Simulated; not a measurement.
# W2NOS MXene bilayer (AA) in a perpendicular field, part 2 of 4

Aim: how the W2NOS MXene bilayer (AA) screens a field along its normal, and what the field does to its bands. A positive field points along +c.

Plane-wave DFT, PBE-D3(BJ), built-in PAW.

So far. Step 2 (Relaxation): The lattice constant a goes from 3.054 to 2.921 Å.

### Step 3. Atoms held, field 0, start network

A sawtooth potential applies the field, turning back in the middle of the vacuum. With the dipole correction the typed value is the field outside the slab. The induced dipole is small, so the SCF threshold is tight.

The cell differs from the one that the last finished run ended in (c 58.384 → 32.276 Å).

input.yaml

```yaml
crystal:
  lattice:
    - [2.9206247241, 0.0, 0.0]
    - [-1.4603123621, 2.529335206, 0.0]
    - [0.0, 0.0, 32.2758152906]
  atoms:
    - { symbol: S, position: [0.3333333333, 0.6666666667, 0.278846558] }
    - { symbol: W, position: [0.6666666667, 0.3333333333, 0.330731423] }
    - { symbol: "N", position: [0.0, 0.0, 0.3784760756] }
    - { symbol: W, position: [0.3333333333, 0.6666666667, 0.4200183988] }
    - { symbol: O, position: [0.6666666667, 0.3333333333, 0.4574871574] }
    - { symbol: S, position: [0.3333333333, 0.6666666667, 0.5429840508] }
    - { symbol: W, position: [0.6666666667, 0.3333333333, 0.5948268684] }
    - { symbol: "N", position: [0.0, 0.0, 0.6425316887] }
    - { symbol: W, position: [0.3333333333, 0.6666666667, 0.6840309572] }
    - { symbol: O, position: [0.6666666667, 0.3333333333, 0.721153442] }
kpoints:
  mp_grid: { grid: [18, 18, 1] }
  band_path:
    path: [[0, 0, 0], [0.5, 0, 0], [0.33333333, 0.33333333, 0], [0, 0, 0]]
    npoints: 16
hamiltonian:
  xc: pbe
  dispersion: d3bj
scf:
  occupations: { method: fermi_dirac, width: 0.05 }
  convergence: { dr2_threshold: 1.0e-10 }
efield:
  axis: 3
  dipole_correction: true
  ramp_position: 0.97
  ramp_width: 0.06
  amplitude: 0
output:
  dos: { projected: true, e_range: [-6, 5] }
  bader: true
  write_potential: true
  write_density: true
  volumetric_format: npy
  elf: true
```

On the command line:

```
> dft run input.yaml --threads 4 --pin off --max-ram 12288MiB --backend cpu --events-out ev --progress --plain --runs-dir out
```

Numbers of over 12 decimals in the logs are rounded to 6 here.

Log:

```text
[...]
Crystal: 10 atoms, lattice volume = 238.429 Å³
Basis set: ecut = 420 eV, 4631 PW (Γ)
Bands: 55, of which v1, the nominal top of the filled ones, is band 45 counted from 1 (44 counted from 0)
Symmetry: 6 space group operations
[...]
k-points: 37 of 324 (time reversal used)
[...]
SCF iter   1: F=—  HF=-45250.302809 eV  |F-HF|=—  |Δ(HF+E_count)|=         —  Δρ=1.81e-2  dr2=4.82e1  ethr=1.77e-3  p=-0.010 e·Å  D=-7.21e-3 V/Å  ΔV_dip=0.23 eV  dr2_dipole=2.61e1  V_vac-E_F(+/−)=5.85/5.62 eV  ⟨swp⟩=9.4  Hψ=10977  notcnv=0
efield: sawtooth ramp at fractional position 0.9700 (set: `efield.ramp_position`, or a place that a band, a saddle search or an elastic batch's reference lends), width 0.0600; the density the first Hamiltonian is built on has a dipole p = -0.010 e·Å; the dipole correction subtracts the counter field D = -7.21e-3 V/Å, which shifts the + side's vacuum level by +0.23 eV against the − side's; the planar-averaged density in the ramp window peaks in size at 1.6e-5 e/Å³
[...]
SCF iter   2: F=—  HF=-45249.913402 eV  |F-HF|=—  |Δ(HF+E_count)|=   3.89e-1  Δρ=3.53e-3  dr2=2.04e-1  ethr=1.77e-3  p=-0.054 e·Å  D=-4.09e-2 V/Å  ΔV_dip=1.32 eV  dr2_dipole=8.65e-2  V_vac-E_F(+/−)=6.10/4.78 eV  ⟨swp⟩=1.7  Hψ=2424  notcnv=0  defer=28
[...]
SCF iter  11: F=-45249.914187 eV  HF=-45249.914187 eV  |F-HF|=1.46e-11  |Δ(HF+E_count)|=  9.46e-11  Δρ=1.23e-7  dr2=9.97e-11  ethr=1.00e-12  p=-0.051 e·Å  D=-3.89e-2 V/Å  ΔV_dip=1.25 eV  dr2_dipole=8.73e-12  V_vac-E_F(+/−)=6.11/4.85 eV  ⟨swp⟩=13.1  Hψ=7641  notcnv=0
SCF 1 converged in 11 iterations: F = -45249.914187 eV  dr2 = 9.97e-11
[...]
NSCF: frozen V_eff on 49 k-points
efield: sawtooth ramp at fractional position 0.9700 (kept from the solve that this one continues, or follows in the run), width 0.0600; the density the first Hamiltonian is built on has a dipole p = -0.051 e·Å; the dipole correction subtracts the counter field D = -3.89e-2 V/Å, which shifts the + side's vacuum level by +1.25 eV against the − side's; the planar-averaged density in the ramp window peaks in size at 1.1e-6 e/Å³
[...]
SCF converged after 11 iterations
Free energy (F): -45249.914187 eV
[...]
Internal energy: -45249.865028 eV  (E = F + TS)
E sigma→0 (E₀):  -45249.889607 eV
Entropy (-TS):   -0.049158 eV (-4.916 meV/atom)
Fermi energy:    5.854852 eV
Dipole field:    D = -0.038851 V/Å  (p = -0.051192 e·Å, saw-weighted, corrected)
Work function:   Φ+ = 6.1086 eV   Φ− = 4.8547 eV
Levels:          The Fermi level and band energies are counted from a zero that moves with the ramp; work functions are not
[...]
--- Band table (eV; the first three rows and the last of 37) ---
  k-point 0: bands = [... 41 lower, 4.1356, 5.2618, 5.2618, 5.2731, 5.2731, 5.9862, 5.9862, 6.0050, ... 6 higher]
  k-point 1: bands = [... 41 lower, 4.0923, 5.2839, 5.3031, 5.4130, 5.4266, 5.8989, 5.9220, 6.0053, ... 6 higher]
  k-point 2: bands = [... 41 lower, 4.1021, 5.1547, 5.1902, 5.5888, 5.6149, 5.7425, 5.7643, 6.2035, ... 6 higher]
  k-point 36: bands = [... 41 lower, 5.4471, 5.8248, 5.8699, 6.6129, 6.6431, 6.6961, 6.7519, 6.8750, ... 6 higher]
--- Bader charges: 10 sites ---
  site symbol  charge [e]  shift [e]
     0      S     -0.6243     0.0028
     1      W      1.3270     0.0042
     2      N     -1.5969     0.0027
     3      W      1.9474     0.0016
     4      O     -1.1003     0.0002
     5      S     -0.5797     0.0029
     6      W      1.3286     0.0043
     7      N     -1.5995     0.0027
     8      W      1.9712     0.0015
     9      O     -1.0735     0.0002
  estimated error of the sums over rays = 4.8e-4 e
```

It took 49 s on 4 threads of Arm Neoverse V1, shared host; peak memory 0.93 GiB.

This step gave:

| Item | Value |
| --- | --- |
| energy at zero smearing | -45249.8896 eV |
| work function, upper face | 6.109 eV |
| work function, lower face | 4.855 eV |
| dipole along the normal | -0.05119 e·Å |
| step between the vacuum levels | 1.254 eV |

Running mean over a fixed 2.5 Å (it still follows the layers) of the planar mean; the ramp of the sawtooth is left out. The electron's electrostatic potential energy less the Fermi level by z:

```
z (Å)  electron's electrostatic potential energy less the Fermi level (eV)
  3.5                                                                 4.85
  4.0                                                                 4.85
  4.5                                                                 4.85
  5.0                                                                 4.85
  5.5                                                                 4.85
  6.0                                                                 4.82
  6.5                                                                 4.69
  7.0                                                                 4.08
  7.5                                                                 1.90
  8.0                                                                -1.13
  8.5                                                                -3.77
  9.0                                                                -6.89
  9.5                                                                -11.4
 10.0                                                                -13.8
 10.5                                                                -13.3
 11.0                                                                -13.3
 11.5                                                                -13.1
 12.0                                                                -12.0
 12.5                                                                -12.7
 13.0                                                                -14.3
 13.5                                                                -14.6
 14.0                                                                -13.4
 14.5                                                                -9.98
 15.0                                                                -4.75
 15.5                                                               -0.880
 16.0                                                               0.0189
 16.5                                                                -1.16
 17.0                                                                -3.50
 17.5                                                                -6.58
 18.0                                                                -11.1
 18.5                                                                -13.8
 19.0                                                                -13.4
 19.5                                                                -13.3
 20.0                                                                -13.2
 20.5                                                                -12.1
 21.0                                                                -12.7
 21.5                                                                -14.3
 22.0                                                                -14.7
 22.5                                                                -13.5
 23.0                                                                -10.0
 23.5                                                                -4.57
 24.0                                                                0.141
 24.5                                                                 3.41
 25.0                                                                 5.51
 25.5                                                                 6.03
 26.0                                                                 6.10
 26.5                                                                 6.11
 27.0                                                                 6.11
 27.5                                                                 6.11
 28.0                                                                 6.11
 28.5                                                                 6.11
```

The density of states has structure finer than the step of the table below, so its rows give means over 0.2 eV, whole bins alone (the curve runs from -6 to 1.99 eV). Peaks (eV: height): -5.92: 14.3, -5.59: 10.4, -5.34: 14.7, -5.28: 11.2, -4.84: 10.5, -4.10: 10.8, -0.95: 10.1.

The density of states by energy, zero at the Fermi level; means over each step:

| energy (eV) | density of states (states/eV a cell) |
| --- | --- |
| -5.8 | 7.30 |
| -5.6 | 6.36 |
| -5.4 | 8.29 |
| -5.2 | 6.13 |
| -5.0 | 6.80 |
| -4.8 | 8.36 |
| -4.6 | 6.35 |
| -4.4 | 6.78 |
| -4.2 | 7.14 |
| -4.0 | 7.39 |
| -3.8 | 3.31 |
| -3.6 | 2.53 |
| -3.4 | 2.39 |
| -3.2 | 3.56 |
| -3.0 | 3.06 |
| -2.8 | 1.94 |
| -2.6 | 1.70 |
| -2.4 | 2.29 |
| -2.2 | 5.94 |
| -2.0 | 5.59 |
| -1.8 | 4.61 |
| -1.6 | 3.80 |
| -1.4 | 3.54 |
| -1.2 | 3.14 |
| -1.0 | 5.36 |
| -0.8 | 5.62 |
| -0.6 | 2.99 |
| -0.4 | 5.97 |
| -0.2 | 3.27 |
| 0.0 | 5.34 |
| 0.2 | 4.69 |
| 0.4 | 5.05 |
| 0.6 | 4.98 |
| 0.8 | 4.51 |
| 1.0 | 4.39 |
| 1.2 | 4.01 |
| 1.4 | 4.00 |
| 1.6 | 4.05 |
| 1.8 | 4.09 |

Projected DOS per atom over height of the atomic layer and energy from the Fermi level. Layers: S W N W O S W N W O from below.

Ten even steps from '0' (0.02 states/eV) to '9' (1.80 states/eV), each cell a mean:
```
0405003050
0305003050
0304003050
0415004150
0415004150
0514005140
0315003151
1304014151
0304103041
0203112031
2411135111
6511054100
2200021000
2200032000
5200042000
3100031001
4230453305
3341623316
4321644218
3311622127
2223923238
3354533545
```
Columns: height of the atomic layer (Å) from 9 to 23.3 (not evenly spaced); rows upwards: energy from the Fermi level (eV) from -5.96 to 1.96.

The electronic bands at the labelled points (eV, zero at the Fermi level):

```
  point  band 41  band 42  band 43  band 44  band 45  band 46  band 47  band 48
      Γ    -1.72    -1.72    -0.59    -0.59    -0.58    -0.58     0.13     0.13
halfway    -2.16    -2.13    -1.05    -0.94    -0.25    -0.12     0.33     0.34
      M    -2.36    -2.30    -1.77    -1.66     2.22     2.30     2.49     2.51
halfway    -1.78    -1.68    -0.82    -0.78     1.21     1.23     1.69     1.72
      K    -0.46    -0.41    -0.03     0.01     0.76     0.79     0.84     0.90
halfway    -1.49    -1.41    -1.10    -1.01    -0.24    -0.20     0.08     0.11
      Γ    -1.72    -1.72    -0.59    -0.59    -0.58    -0.58     0.13     0.13
```

ELF in the ca plane at fractional y = 0.333, with atoms of W and O within 0.2 Å of it. It is the smooth field of the valence electrons, not physical close to the nuclei.

Ten even steps from '0' (0.00) to '9' (0.85), each cell a mean:
```
33222258984003566436752233222379974100000000
11122487897100123366575111223687997310000000
11122585698200012374176111123774897410000000
11122488897101233367674111222688996310000000
44222247873014677435642343222368863100000000
76323322320047888743323675234223210000000000
87324521000058998753334786235311000000000000
66323323420037888632322575223224321000000000
```
Columns run along c (16.0 Å, from fractional 0.37 to 0.87 of the cell), rows up along a (2.9 Å). Atoms in or near the plane, at fractional coordinates: O at (0.46, 0.67), W at (0.59, 0.67), O at (0.72, 0.67).

Electrostatic potential energy in the ca plane at fractional y = 0.333, with atoms of W and O within 0.2 Å of it. With pseudopotentials it is smooth inside the atoms' cores, unlike the true potential.

Ten even steps from '0' (-48 eV) to '9' (12 eV), each cell a mean:
```
67999999887421478888777768999999999999999999
12699999986100048888887214899999999999999999
01599999985000047898886102899999999999999999
23799999986200158888887325999999999999999999
78999998887533478887777778999999999999999999
89999988778877788886556899999999999999999999
89999987678888888876446899999999999999999999
89999998788776788887557899999999999999999999
```
Columns run along c (16.0 Å, from fractional 0.45 to 0.95 of the cell; values clipped at the 3rd and 97th percentile), rows up along a (2.9 Å). Atoms in or near the plane, at fractional coordinates: O at (0.46, 0.67), W at (0.59, 0.67), O at (0.72, 0.67).

Valence density in the ca plane at fractional y = 0.333, with atoms of W and O within 0.2 Å of it. It is the smooth field of the valence electrons, not physical close to the nuclei.

Ten even steps from '0' (0.0 e/Å³) to '9' (6.7 e/Å³), each cell a mean:
```
00000024310000000111000000000233100000001110
00000267630000001376100000001577410000002662
00000276740000001498200000002667510000003993
00000157620000000254100000001476300000002552
00000023210000000111000000000132100000000110
00000000000000111000000000000000000000110000
00010000000000111000000000100000000001110000
00000000000000010000000000000000000000110000
```
Columns run along c (16.0 Å, from fractional 0.25 to 0.75 of the cell), rows up along a (2.9 Å). Atoms in or near the plane, at fractional coordinates: W at (0.33, 0.67), O at (0.46, 0.67), W at (0.59, 0.67), O at (0.72, 0.67).

The work function of the upper face is 6.11 eV.

### Step 4. Atoms held, field 0.03 V/Å

Changes to input.yaml since step 3:

```diff
@@ -32,6 +32,4 @@
   ramp_width: 0.06
-  amplitude: 0
+  amplitude: 0.03
 output:
-  dos: { projected: true, e_range: [-6, 5] }
-  bader: true
   write_potential: true
@@ -39,2 +37 @@
   volumetric_format: npy
-  elf: true
```

Log:

```text
[...]
Crystal: 10 atoms, lattice volume = 238.429 Å³
Basis set: ecut = 420 eV, 4631 PW (Γ)
Bands: 55, of which v1, the nominal top of the filled ones, is band 45 counted from 1 (44 counted from 0)
Symmetry: 6 space group operations
[...]
k-points: 37 of 324 (time reversal used)
[...]
k-point 0: bands = [... 41 lower, 4.1319, 5.2577, 5.2577, 5.2688, 5.2688, 5.9817, 5.9817, 6.0009, ... 6 higher]
  k-point 1: bands = [... 41 lower, 4.0880, 5.2797, 5.2991, 5.4089, 5.4226, 5.8946, 5.9178, 6.0008, ... 6 higher]
  k-point 2: bands = [... 41 lower, 4.0978, 5.1505, 5.1862, 5.5845, 5.6111, 5.7382, 5.7605, 6.1993, ... 6 higher]
  k-point 36: bands = [... 41 lower, 5.4430, 5.8202, 5.8655, 6.6089, 6.6383, 6.6926, 6.7477, 6.8714, ... 6 higher]
[key lines of the parts left out:]
SCF converged after 13 iterations
Free energy (F): -45249.912942 eV
Fermi energy:    5.850794 eV
Dipole field:    D = -0.024118 V/Å  (p = -0.031779 e·Å, saw-weighted, corrected)
```

Wall time 31 s (4 threads); peak memory 0.89 GiB; 2.1 min of CPU time.

The dipole is -0.0318 e·Å, 0.0194 e·Å from its value without field.

### Step 5. Atoms held, field -0.03 V/Å

Changes to input.yaml since step 4:

```diff
@@ -32,3 +32,3 @@
   ramp_width: 0.06
-  amplitude: 0.03
+  amplitude: -0.03
 output:
```

Log:

```text
[...]
Crystal: 10 atoms, lattice volume = 238.429 Å³
Basis set: ecut = 420 eV, 4631 PW (Γ)
Bands: 55, of which v1, the nominal top of the filled ones, is band 45 counted from 1 (44 counted from 0)
Symmetry: 6 space group operations
[...]
k-points: 37 of 324 (time reversal used)
[...]
k-point 0: bands = [... 41 lower, 4.1393, 5.2658, 5.2658, 5.2773, 5.2773, 5.9907, 5.9907, 6.0090, ... 6 higher]
  k-point 1: bands = [... 41 lower, 4.0965, 5.2880, 5.3070, 5.4172, 5.4305, 5.9033, 5.9260, 6.0097, ... 6 higher]
  k-point 2: bands = [... 41 lower, 4.1065, 5.1588, 5.1941, 5.5931, 5.6187, 5.7468, 5.7681, 6.2076, ... 6 higher]
  k-point 36: bands = [... 41 lower, 5.4512, 5.8293, 5.8742, 6.6169, 6.6478, 6.6996, 6.7560, 6.8786, ... 6 higher]
[key lines of the parts left out:]
SCF converged after 13 iterations
Free energy (F): -45249.916014 eV
Fermi energy:    5.858871 eV
Dipole field:    D = -0.053588 V/Å  (p = -0.070610 e·Å, saw-weighted, corrected)
```

The job ended after 31 s (4 threads; peak memory 0.89 GiB).

The dipole is -0.0706 e·Å, -0.0194 e·Å from its value without field.

### Step 6. Atoms held, field 0.15 V/Å

Changes to input.yaml since step 5:

```diff
@@ -30,5 +30,5 @@
   dipole_correction: true
-  ramp_position: 0.97
-  ramp_width: 0.06
-  amplitude: -0.03
+  ramp_position: 0.9492
+  ramp_width: 0.0895
+  amplitude: 0.15
 output:
```

Log:

```text
[...]
Crystal: 10 atoms, lattice volume = 238.429 Å³
Basis set: ecut = 420 eV, 4631 PW (Γ)
Bands: 55, of which v1, the nominal top of the filled ones, is band 45 counted from 1 (44 counted from 0)
Symmetry: 6 space group operations
[...]
k-points: 37 of 324 (time reversal used)
[...]
k-point 0: bands = [... 41 lower, 4.1392, 5.2636, 5.2636, 5.2739, 5.2739, 5.9856, 5.9856, 6.0067, ... 6 higher]
  k-point 1: bands = [... 41 lower, 4.0930, 5.2851, 5.3052, 5.4141, 5.4288, 5.8992, 5.9235, 6.0050, ... 6 higher]
  k-point 2: bands = [... 41 lower, 4.1026, 5.1558, 5.1926, 5.5892, 5.6178, 5.7429, 5.7676, 6.2044, ... 6 higher]
  k-point 36: bands = [... 41 lower, 5.4486, 5.8239, 5.8701, 6.6150, 6.6413, 6.7006, 6.7532, 6.8789, ... 6 higher]
[key lines of the parts left out:]
SCF converged after 13 iterations
Free energy (F): -45249.913789 eV
Fermi energy:    5.856631 eV
Dipole field:    D = 0.034845 V/Å  (p = 0.045913 e·Å, saw-weighted, corrected)
```

The job ended after 32 s (4 threads; peak memory 0.89 GiB; 2.1 min of CPU time).

The dipole is 0.0459 e·Å, 0.0971 e·Å from its value without field.

### Step 7. Single point, field 0.25 V/Å

Changes to input.yaml since step 6:

```diff
@@ -32,3 +32,3 @@
   ramp_width: 0.0895
-  amplitude: 0.15
+  amplitude: 0.25
 output:
```

Log:

```text
[...]
Crystal: 10 atoms, lattice volume = 238.429 Å³
Basis set: ecut = 420 eV, 4631 PW (Γ)
Bands: 55, of which v1, the nominal top of the filled ones, is band 45 counted from 1 (44 counted from 0)
Symmetry: 6 space group operations
[...]
k-points: 37 of 324 (time reversal used)
[...]
k-point 0: bands = [... 41 lower, 4.1360, 5.2591, 5.2591, 5.2688, 5.2688, 5.9796, 5.9796, 6.0023, ... 6 higher]
  k-point 1: bands = [... 41 lower, 4.0880, 5.2801, 5.3011, 5.4090, 5.4247, 5.8936, 5.9189, 5.9991, ... 6 higher]
  k-point 2: bands = [... 41 lower, 4.0973, 5.1509, 5.1886, 5.5837, 5.6141, 5.7374, 5.7642, 6.1993, ... 6 higher]
  k-point 36: bands = [... 41 lower, 5.4441, 5.8176, 5.8647, 6.6106, 6.6344, 6.6981, 6.7485, 6.8759, ... 6 higher]
[key lines of the parts left out:]
SCF converged after 13 iterations
Free energy (F): -45249.921619 eV
Fermi energy:    5.852170 eV
Dipole field:    D = 0.084005 V/Å  (p = 0.110689 e·Å, saw-weighted, corrected)
```

Run time: 32 s. Hardware: 4 threads; peak memory 0.89 GiB.

The dipole is 0.111 e·Å, 0.162 e·Å from its value without field.

(Part 2 of 4 ends here.)

[Logs are printed without paths, hosts, clocks, repeated set-up lines and the standing remarks that a program may print on its own settings, such as how far it seeks lower states.]

[Hosts, paths, dates, database ids (printed as entryN), source tags and the programs' standing remarks are cut or masked in the printed files.]

[Maps of the electrostatic potential energy from the program leave out the sawtooth potential of an applied field or a dipole correction, so their vacuum need not be flat; planar profiles and work functions include it.]

[The density of states shown here was stored with 400 of the rows of the run's finer table, so its peaks can read low, often by over a quarter, or be missed, and its means over a window can be off by a tenth or more.]
